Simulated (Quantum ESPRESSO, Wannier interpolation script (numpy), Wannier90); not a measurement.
# Spin Hall response of 2H PtSSe monolayer, part 3 of 3

Wanted: a Wannier model of 2H PtSSe monolayer with spin–orbit coupling and its spin Hall conductivity.

Quantum ESPRESSO and Wannier90; PBE, plane waves, spinors with spin–orbit coupling; Wannier interpolation.

So far. Step 3 (Relaxation): Over 10 geometries the lattice constant goes from 3.369 to 3.488 Å and the thickness between the outer atoms from 3.12 to 2.95 Å; the total force ends at 0.011 eV/Å. Step 4 (SCF on spinors): The run, held to time reversal, converged; its Fermi energy lies at 1.10 eV on this program's zero.

## (10) Berry-phase sums

Level of this step: Wannier interpolation of PBE plane-wave DFT on spinors with spin-orbit coupling, PseudoDojo norm-conserving fully relativistic potentials; rigid bands, intrinsic parts (Wannier interpolation script (numpy)).

Now the model is summed over the zone. Several meshes show the convergence; the finer ones use the symmetry of the state to skip equivalent points.

A script takes Wannier90's subspace and gauge as they are, with no iterations of its own, and reads the exact spin matrices. Pairs of states closer than 0.02 eV are damped in the spin and orbital sums (the key broadening serves the optics alone). Meshes are rounded to multiples of the Wannier mesh, and the results are averaged over the point group, which imposes its zeros and equalities. The cell holds 16.2 Å along the normal, vacuum included. Logs give S/cm of that cell; tables and results give the sheet's conductance, and components with a current or field along the normal have no meaning.

berry.in reads:

```
seed = w
model = wannier90
reduce_mesh = true
fermi_energy = 1.10493
temperature = 100
threads = 4
electrons = 22
meshes = 55 55 1  115 115 1  175 175 1
outer_window = -14.36 21.12
frozen_window = -14.36 4.1
broadening = 0.1
plane = -0.5 -0.5 -0.0  1 0 0  0 1 0
plane_points = 61
node_window = 0.2
node_mesh = 14
filled_bands = 22
```

The run is started by

```sh
$ python berry.py berry.in
```

The log of the run:

```text
Wannier interpolation of Berry-phase quantities

 bands 94, functions 28, k-points 25 (5 5 1), neighbours 8
 states in the outer window: 78 to 93; frozen: 26 to 28
 subspace: Omega_I = 29.5363 A^2 [...]; least singular value of the projections 3.11e-01; [...]; share on the trial orbitals 0.9501
 total spread 40.7132 A^2
   n      centre (A)                     spread (A^2)
   1    0.0000    0.0000    7.5654     2.2995
   2    0.0000    0.0000    7.5654     2.2995
   3    0.0000    0.0000    8.2220     1.0125
   4    0.0000    0.0000    8.2220     1.0125
   5    0.0000   -0.0030    8.2040     1.0004
   6    0.0000   -0.0030    8.2040     1.0004
[...]
sums are averaged over 12 operations of the point group (6 with time reversal)
 Fermi level of the model for 22 electrons at 100 K: 1.1149 eV (+10 meV from the typed one)
 model ready after 2 s

 anomalous Hall conductivity at the Fermi level (S/cm)
   mesh            T = 0: yz          zx          xy    |  T: yz          zx          xy       seconds   points summed
   55   55    1          0.0         0.0         0.0  |         0.0         0.0         0.0       1.3      3025
  115  115    1          0.0         0.0         0.0  |         0.0         0.0         0.0       0.7      1400
  175  175    1          0.0         0.0         0.0  |         0.0         0.0         0.0       1.3      3000
 mesh 55 55 1: spin Hall z:xy x:yz y:zx      49.0      -9.9      14.1; orbital     707.5    -218.5     259.6; Nernst   0.000   0.000   0.000
 mesh 115 115 1: spin Hall z:xy x:yz y:zx      42.5     -10.6      14.2; orbital     705.3    -218.5     259.6; Nernst   0.000   0.000   0.000
 mesh 175 175 1: spin Hall z:xy x:yz y:zx      45.0     -10.8      14.2; orbital     707.2    -218.6     259.3; Nernst   0.000   0.000   0.000
 largest part removed by the averaging on the shifted mesh 55 55 1 (noise of model and mesh): ahc 3, shc 18, ohc 14

 at the Fermi level, T = 100 K: states below 22.000, density of states 2.569 /eV a cell
[...]
plasma energies xx yy zz (eV):    2.257    2.257    0.000
[...]
spin Hall conductivity ((hbar/e) S/cm); rows current, columns field
   x      -122.3        0.0        0.0
             0.0      122.3      -10.8
             0.0      -14.2        0.0
   y         0.0      122.3       10.8
           122.3        0.0        0.0
            14.2        0.0        0.0
   z         0.0       45.0        0.0
           -45.0        0.0        0.0
             0.0        0.0        0.0
 orbital (atom-centred) Hall conductivity ((hbar/e) S/cm); rows current, columns field
   x       -16.7        0.0        0.0
             0.0       16.7     -218.6
             0.0     -259.3        0.0
   y         0.0       16.7      218.6
            16.7        0.0        0.0
           259.3        0.0        0.0
   z         0.0      707.2        0.0
          -707.2        0.0        0.0
             0.0        0.0        0.0
 Berry curvature dipole D_ab:   0.0000   0.0007   0.0000  -0.0007   0.0000   0.0000   0.0000   0.0000   0.0000

[...]
curvature map on 61 x 61 points: largest |Omega| x y z (A^2)        7.6        8.1      216.9

 touching points of neighbouring bands within 0.2 eV: 0 found (0 s; the search isn't exhaustive)
    k (fractional)              lower band  E-EF (eV)  Chern number

 hybrid Wannier centres of the lowest 22 bands of the model
   normal  place   least direct gap (eV)   Z2
   b3      0.0          0.157                  0

 done after 8 s
```

Wall time 8.4 s (4 threads of Arm Neoverse V1, shared host); peak memory 0.19 GiB; 18 s of CPU time.

The model follows the run's bands within 1.5 eV of the Fermi energy to 15 meV r.m.s. and 51 meV at worst, inside the 50 and 400 meV that were set as limits.

On the meshes from coarse to fine the spin Hall component z:xy at 100 K reads 0.205, 0.178 and 0.188 (hbar/e) e²/h. The last step changes it by about 6 %.

Table of hybrid Wannier centre by k along the second vector; 7 of 22 lines; values in fraction of the first vector:

| k along the second vector | 1 | 2 | 3 | 4 | 5 | 6 | 7 |
| --- | --- | --- | --- | --- | --- | --- | --- |
| 0.000 | 0.004 | 0.004 | 0.028 | 0.028 | 0.091 | 0.091 | 0.208 |
| 0.033 | 0 | 0.004 | 0.022 | 0.03 | 0.085 | 0.096 | 0.194 |
| 0.083 | 0.01 | 0.024 | 0.078 | 0.105 | 0.16 | 0.19 | 0.212 |
| 0.117 | 0.007 | 0.026 | 0.079 | 0.114 | 0.15 | 0.182 | 0.21 |
| 0.167 | 0.004 | 0.024 | 0.084 | 0.129 | 0.162 | 0.176 | 0.202 |
| 0.200 | 0.003 | 0.019 | 0.089 | 0.133 | 0.175 | 0.18 | 0.196 |
| 0.233 | 0.003 | 0.013 | 0.093 | 0.127 | 0.184 | 0.195 | 0.2 |
| 0.283 | 0.001 | 0.004 | 0.008 | 0.096 | 0.116 | 0.2 | 0.204 |
| 0.317 | 0.002 | 0.005 | 0.007 | 0.095 | 0.111 | 0.21 | 0.213 |
| 0.367 | 0 | 0.001 | 0.005 | 0.006 | 0.095 | 0.104 | 0.222 |
| 0.400 | 0 | 0.001 | 0.006 | 0.006 | 0.095 | 0.102 | 0.228 |
| 0.433 | 0 | 0.001 | 0.006 | 0.006 | 0.095 | 0.1 | 0.232 |
| 0.483 | 0 | 0 | 0.006 | 0.006 | 0.096 | 0.097 | 0.235 |
| 0.517 | 0 | 0 | 0.006 | 0.006 | 0.096 | 0.097 | 0.235 |
| 0.567 | 0 | 0.001 | 0.006 | 0.006 | 0.095 | 0.1 | 0.232 |
| 0.600 | 0 | 0.001 | 0.006 | 0.006 | 0.095 | 0.102 | 0.228 |
| 0.633 | 0 | 0.001 | 0.005 | 0.006 | 0.095 | 0.104 | 0.222 |
| 0.683 | 0.002 | 0.005 | 0.007 | 0.095 | 0.111 | 0.21 | 0.213 |
| 0.717 | 0.001 | 0.004 | 0.008 | 0.096 | 0.116 | 0.2 | 0.204 |
| 0.767 | 0.003 | 0.013 | 0.093 | 0.127 | 0.184 | 0.195 | 0.2 |
| 0.800 | 0.003 | 0.019 | 0.089 | 0.133 | 0.175 | 0.18 | 0.196 |
| 0.833 | 0.004 | 0.024 | 0.084 | 0.129 | 0.162 | 0.176 | 0.202 |
| 0.883 | 0.007 | 0.026 | 0.079 | 0.114 | 0.15 | 0.182 | 0.21 |
| 0.917 | 0.01 | 0.024 | 0.078 | 0.105 | 0.16 | 0.19 | 0.212 |
| 0.967 | 0 | 0.004 | 0.022 | 0.03 | 0.085 | 0.096 | 0.194 |
| 1.000 | 0.004 | 0.004 | 0.028 | 0.028 | 0.091 | 0.091 | 0.208 |

The flow of the hybrid Wannier centres of the lowest 22 bands gives Z₂ = 0; the Fermi energy cuts bands, so no quantised response follows.

T = 100 K, mesh [175, 175, 1]. The spin Hall conductivity, z:xy by shift of the Fermi energy, zero at the neutral filling:

shift of the Fermi energy (eV), spin Hall conductivity, z:xy ((hbar/e) e²/h) and a bar from the least value:
```
    -1.50       0.39 #########
    -1.40       0.24 ######
    -1.35       0.21 ######
    -1.25       0.47 ##########
    -1.20       0.71 #############
    -1.10       0.90 ################
    -1.00       0.98 #################
    -0.95       1.03 ##################
    -0.85       1.19 ####################
    -0.75       1.11 ###################
    -0.70       0.86 ###############
    -0.60       0.51 ##########
    -0.55       0.47 ##########
    -0.45       0.33 ########
    -0.35       0.03 ###
    -0.30      -0.08 ##
    -0.20      -0.19 
    -0.10      -0.05 ##
    -0.05       0.10 ####
     0.00       0.19 ######
     0.05       0.20 ######
     0.10       0.11 ####
     0.20       0.51 ##########
     0.30       0.23 ######
     0.35      -0.10 #
     0.45       0.35 ########
     0.55       0.76 ##############
     0.60       0.85 ###############
     0.70       1.86 ##############################
     0.75       1.51 #########################
     0.85       0.91 ################
     0.95       0.41 #########
     1.00       0.27 #######
     1.10       0.33 ########
     1.20       0.22 ######
     1.25       0.00 ###
     1.35      -0.03 ##
     1.40      -0.03 ##
     1.50      -0.03 ##
```

Sign(Ω) log10(1 + |Ω|/Å²), Ω along z of the filled states over k along [1.0, 0.0, 0.0] and k along [0.0, 1.0, 0.0].

Values, 12 rows by 16 columns, each cell a mean:
```
-0.03  0.12  0.20  0.17  0.11  0.19  0.17  0.07 -0.08 -0.23 -0.33 -0.19 -0.06 -0.28 -0.28 -0.15
-0.19 -0.04  0.00 -0.17 -0.23 -0.21 -0.11 -0.03 -0.04 -0.19 -0.33 -0.14  0.44  0.32 -0.20 -0.30
-0.22  0.03  0.17 -0.04 -0.23 -0.31 -0.13 -0.19  0.13  0.10 -0.14 -0.17  0.30  0.52  0.29 -0.17
-0.18  0.28  0.15  0.30  0.04 -0.25 -0.53 -0.37  0.26  0.22  0.24  0.15 -0.18 -0.18 -0.20 -0.23
-0.22  0.04  0.16  0.14  0.26  0.14  0.15  0.08  0.09  0.30  0.15  0.11  0.04 -0.23 -0.30 -0.28
-0.10 -0.03  0.13  0.24  0.40  0.01  0.07 -0.02  0.07 -0.08  0.39  0.30  0.16 -0.02 -0.10 -0.11
 0.11  0.10  0.02 -0.16 -0.30 -0.39  0.08 -0.07  0.02 -0.07 -0.01 -0.40 -0.24 -0.13  0.03  0.10
 0.28  0.30  0.23 -0.04 -0.11 -0.15 -0.30 -0.09 -0.08 -0.15 -0.14 -0.26 -0.14 -0.16 -0.04  0.22
 0.23  0.20  0.18  0.18 -0.15 -0.24 -0.22 -0.26  0.37  0.53  0.25 -0.04 -0.30 -0.15 -0.28  0.18
 0.17 -0.29 -0.52 -0.30  0.17  0.14 -0.10 -0.13  0.19  0.13  0.31  0.23  0.04 -0.17 -0.03  0.22
 0.30  0.20 -0.32 -0.44  0.14  0.33  0.19  0.04  0.03  0.11  0.21  0.23  0.17  0.00  0.04  0.19
 0.15  0.28  0.28  0.06  0.19  0.33  0.23  0.08 -0.07 -0.17 -0.19 -0.11 -0.17 -0.20 -0.12  0.03
```
Columns: k along [1.0, 0.0, 0.0] from -0.5 to 0.5; rows upwards: k along [0.0, 1.0, 0.0] from -0.5 to 0.5.

## (11) Spin Hall conductivity by postw90

postw90 gives one component by its own formula, as a check of size and sign.

w.win reads:

```
(the same file with)
berry = true
berry_task = shc
shc_method = qiao
berry_kmesh = 50 50 1
shc_alpha = 1
shc_beta = 2
shc_gamma = 3
kubo_adpt_smr = false
kubo_smr_fixed_en_width = 0.05
fermi_energy_min = 0.1049
fermi_energy_max = 2.1049
fermi_energy_step = 0.1
```

The run is started by

```sh
$ OMP_NUM_THREADS=1 mpirun -n 4 postw90.x w > shc.out
```

The log of the run:

```text
[excerpt: banners, tables of k-points and intermediate centres left out]
                                    SYSTEM
                                    ------
                              Lattice Vectors (Ang)
                    a_1     3.488190   0.000000   0.000000
                    a_2    -1.744095   3.020861   0.000000
                    a_3     0.000000   0.000000  16.210000
                   Unit Cell Volume:     170.81026  (Ang^3)
                        Reciprocal-Space Vectors (Ang^-1)
                    b_1     1.801274   1.039966  -0.000000
                    b_2     0.000000   2.079932   0.000000
                    b_3     0.000000  -0.000000   0.387612
 *----------------------------------------------------------------------------*
 |   Site       Fractional Coordinate          Cartesian Coordinate (Ang)     |
 +----------------------------------------------------------------------------+
 | pt   1   0.00000   0.00000   0.50703   |    0.00000   0.00000   8.21894    |
 | s    1   0.33333   0.66667   0.58756   |   -0.00000   2.01391   9.52441    |
 | se   1   0.33333   0.66667   0.40541   |   -0.00000   2.01391   6.57165    |
 *----------------------------------------------------------------------------*
 *-------------------------------- POSTW90 -----------------------------------*
 |  Number of Wannier Functions               :                28             |
 |  Number of electrons per state             :                 1             |
 |  Scissor shift applied to conduction bands :             0.000             |
 |  Number of valence bands                   :       not defined             |
 |  Fermi energy     :      21 steps from    0.105 to    2.105 eV             |
 |  Output verbosity (1=low, 5=high)          :                 1             |
[... cut ...]
 | Completeness relation is fully satisfied [Eq. (B1), PRB 56, 12847 (1997)]  |
 +----------------------------------------------------------------------------+
 |                  b_k Vectors (Ang^-1) and Weights (Ang^2)                  |
 |                  ----------------------------------------                  |
 |            No.         b_k(x)      b_k(y)      b_k(z)        w_b           |
 |            ---        --------------------------------     --------        |
 +----------------------------------------------------------------------------+
 |                           b_k Directions (Ang^-1)                          |
 |                           -----------------------                          |
 |            No.           x           y           z                         |
 |            ---        --------------------------------                     |
 +----------------------------------------------------------------------------+
 Reading restart information from file w.chk :
 written on   at 00:57:14 ... done
 Reading overlaps from w.mmn in get_AA_R
 Computed and read Wannier centres different. This can happen for guiding_centres=T
 Reading spin matrices from w.spn in get_SS_R : Created
 Reading spin matrices from w.spn in get_SHC_R : Created
 Reading overlaps from w.mmn in get_SHC_R
 Properties calculated in module  b e r r y
   * Spin Hall Conductivity
     Qiao's SHC (Phys.Rev.B 98.214402)
     Fermi energy scan
 Calculation started
   k-points       wall      diff
 Interpolation grid: 50 50 1
 Using fixed smearing
       fixed smearing width    0.050 eV
 Output data files related to Spin Hall conductivity:
   * w-shc-fermiscan.dat
 All done: postw90 exiting
```

T = 0 K, mesh [50, 50, 1]. Spin Hall conductivity, z:xy against shift of the Fermi energy, zero at the Fermi energy typed for the model:

| shift of the Fermi energy (eV) | spin Hall conductivity, z:xy ((hbar/e) e²/h) |
| --- | --- |
| -1.000 | 0.992 |
| -0.900 | 1.03 |
| -0.800 | 1.14 |
| -0.700 | 0.795 |
| -0.600 | 0.452 |
| -0.500 | 0.393 |
| -0.400 | 0.042 |
| -0.300 | -0.074 |
| -0.200 | -0.319 |
| -0.100 | -0.099 |
| 0.000 | 0.196 |
| 0.100 | 0.321 |
| 0.200 | 0.528 |
| 0.300 | 0.444 |
| 0.400 | 0.057 |
| 0.500 | 0.741 |
| 0.600 | 0.799 |
| 0.700 | 1.49 |
| 0.800 | 1.41 |
| 0.900 | 0.295 |
| 1.000 | 0.277 |

The scan is centred on the Fermi energy typed for the model. At zero temperature and on this coarse mesh it is a rough check: at zero shift it gives 0.196 against 0.188 from the script's dense sum.

## (12) By hand

The log gives 45.0 (ħ/e) × S/cm for a cell 16.21 Å high. A sheet's conductance is that value times the height: 45.0 S/cm × 16.21×10⁻⁸ cm = 0.729×10⁻⁵ S. One quantum is e²/h = 3.874×10⁻⁵ S, so the sheet carries 0.188 (ħ/e) × e²/h, whatever the vacuum.

## (13) What came out

| Item | Value |
| --- | --- |
| spin Hall conductivity z:xy (spin:current,field) at 100 K | 0.188 (hbar/e) e²/h |
| Wannier functions | 28, miss along the path 15 meV r.m.s. near the Fermi energy |
| Z₂ index of the sheet | 0 |

The spin Hall conductivity z:xy is 0.188 (hbar/e) e²/h. The largest component of the tensor is another one, x:xx with -0.512 on the last mesh and -0.511 on the one before. The flow of the hybrid Wannier centres of the lowest 22 bands gives Z₂ = 0; the Fermi energy cuts bands, so no quantised response follows. The curvature is concentrated in small spots (up to 217 Å² on the map), which is why the sums need dense meshes. Only the intrinsic part is computed; wherever there are carriers, scattering adds side-jump and skew parts of either sign.

[Logs and program files are shortened in this print: banners, set-up blocks, solver, clock and traceback lines can be left out without a mark of their own.]

[Logs are printed without paths, hosts, clocks, repeated set-up lines and the standing remarks that a program may print on its own settings, such as how far it seeks lower states.]

[Hosts, paths, dates, database ids (printed as entryN), source tags and the programs' standing remarks are cut or masked in the printed files.]

[Where a cell is said to come from a database of computed structures, the database is the Materials Project.]

[Lattice constants of own cells that a recipe calls measured were typed without a cited source.]

[This study's Quantum ESPRESSO runs used version 7.5.]
